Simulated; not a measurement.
# A convergence test on SnI2 (1T monolayer): k mesh of the density

How far can the k mesh of the density be lowered for the gap of SnI2 (1T monolayer)?

Program: an electronic-structure code. Level of theory: DFT, PBE, plane waves, PAW. Results are calculated unless marked as measured.

Most raw output is cut from this account.

## 1. The starting structure

The cell holds 3 atoms: 1 Sn and 2 I. Cell: a = 4.575 Å, b = 4.575 Å, c = 30.510 Å, α = 90.0°, β = 90.0°, γ = 120.0°. Vacuum lies along c.

The structure was relaxed with PBE. The runs that relaxed it are not among those shown. Spin-orbit coupling is left out unless a step names it. The default PAW set here is soft_2. Its files were made with PBE. The Coulomb interaction is cut off across the vacuum.

## 2. k mesh of the density: 3×3×1

File input.yaml:

```yaml
crystal:
  lattice:
    - [4.5754504877, 0.0, 0.0]
    - [-2.2877252439, 3.9624563561, 0.0]
    - [0.0, 0.0, 30.5097945232]
  atoms:
    - { symbol: Sn, position: [0.0, 0.0, 0.2949872374] }
    - { symbol: I, position: [0.3333333333, 0.6666666667, 0.3554831171] }
    - { symbol: I, position: [0.6666666667, 0.3333333333, 0.2344913577] }
  periodic: [true, true, false]
kpoints:
  mp_grid: { grid: [3, 3, 1] }
  band_path:
    path:
      - [0.0, 0.0, 0.0]
      - [0.5, 0.0, 0.0]
      - [0.3333333333, 0.3333333333, 0.0]
      - [0.1333333333, 0.1333333333, 0.0]
      - [0.05, 0.0, 0.0]
    npoints: 1
hamiltonian:
  xc: pbe
scf:
  occupations: { method: fixed }
  n_extra_bands: 5
output:
  eigenvalues: true
  forces: true
  stress: true
```

Started as:

```bash
dft run input.yaml --threads 3 --pin off --max-ram 92160MiB --backend cuda --events-out ev --progress --plain --runs-dir out --devices 1 --max-vram 13GiB  # rebuilt from the run's record
```

Wall time 4.3 s (1 × NVIDIA H100 80GB HBM3 (shared by 6 runs) with 3 threads of AMD EPYC 7R13 (Zen 3), shared host); peak memory 1.1 GiB; 7 s of CPU time.

This step gave:

| Item | Value |
| --- | --- |
| gap | 2.045 eV |
| valence top at | k = (0.133, 0.133, 0.000) |
| conduction bottom at | Γ |
| least direct gap | 2.435 eV |

The gap is indirect, with the least direct gap 0.39 eV higher.

## 3. k mesh of the density: 6×6×1 (the default)

input.yaml, the sections that differ from step 2:

```yaml
kpoints:
  mp_grid: { grid: [6, 6, 1] }
  band_path:
    path:
      - [0, 0, 0]
      - [0.5, 0, 0]
      - [0.3333333333333, 0.3333333333333, 0]
      - [0, 0, 0]
    npoints: 10
scf:
  occupations: { method: fermi_dirac, width: 0.02 }
  n_extra_bands: 5
output:
  eigenvalues: true
  forces: true
  stress: true
  write_density: true
  write_potential: true
  elf: true
  volumetric_format: npy
# crystal, hamiltonian: as in step 2
```

Elapsed: 5.5 s, on 1 × NVIDIA H100 80GB HBM3 (shared by 6 runs) with 3 threads; peak memory 1.2 GiB.

This step gave:

```
gap                  : 2.046 eV
valence top at       : k = (0.133, 0.133, 0.000)
conduction bottom at : Γ
least direct gap     : 2.433 eV
```

The gap is 2.046 eV, +0.001 eV from the run before at this level.

## 4. k mesh of the density: 12×12×1

input.yaml, the sections that differ from step 3:

```yaml
kpoints:
  mp_grid: { grid: [12, 12, 1] }
  band_path:
    path:
      - [0.0, 0.0, 0.0]
      - [0.5, 0.0, 0.0]
      - [0.3333333333, 0.3333333333, 0.0]
      - [0.1333333333, 0.1333333333, 0.0]
      - [0.05, 0.0, 0.0]
    npoints: 1
scf:
  occupations: { method: fixed }
  n_extra_bands: 5
output:
  eigenvalues: true
  forces: true
  stress: true
# crystal, hamiltonian: as in step 3
```

Elapsed: 10 s, on 1 × NVIDIA H100 80GB HBM3 (shared by 6 runs) with 3 threads; peak memory 1.1 GiB.

Numbers from this step:

* gap: 2.046 eV
* valence top at: k = (0.133, 0.133, 0.000)
* conduction bottom at: Γ
* least direct gap: 2.433 eV

The gap is 2.046 eV, as in the run before at this level.

## 5. The series

Differences are against the last row; a negative gap means that bands overlap, and a run with a band path holds that path's time. Times are wall times on 1 × NVIDIA H100 80GB HBM3 (shared by 6 runs) with 3 threads of AMD EPYC 7R13 (Zen 3), shared host, good to a factor of about two.

```
k mesh of the density  gap (eV)  direct gap (eV)  gap error (eV)  energy error (meV/atom)  irreducible k   time
                3×3×1     2.045            2.435          −0.001                     −1.7              3  4.3 s
                6×6×1     2.046            2.433         −0.0004                     +0.3              7  5.5 s
              12×12×1     2.046            2.433          +0.000                     +0.0             19   10 s
```

## 6. Outcome

```yaml
3x3x1: 2.045 eV
6x6x1: 2.046 eV
12x12x1: 2.046 eV
```

The gap holds to 0.02 eV from 3×3×1 on, the cheapest setting tried. At 3×3×1 the gap is off by −0.001 eV and the energy by −2 meV/atom. The gap is read over the mesh and added points near the edges, so meshes differ mainly through the density and, for a hybrid, the exchange operator.

[Paths, hosts, dates, memory and timing lines, banners, echoed tables and standing remarks are left out of the program output.]

[Logs are printed without paths, hosts, clocks, repeated set-up lines and the standing remarks that a program may print on its own settings, such as how far it seeks lower states.]

[Runs of the session that timed out or met a known fault of the program may be left out.]

[Cells called generated may have been cut or substituted from an entry of the Crystallography Open Database or the Materials Project.]

[Hosts, paths, dates, database ids (printed as entryN), source tags and the programs' standing remarks are cut or masked in the printed files.]
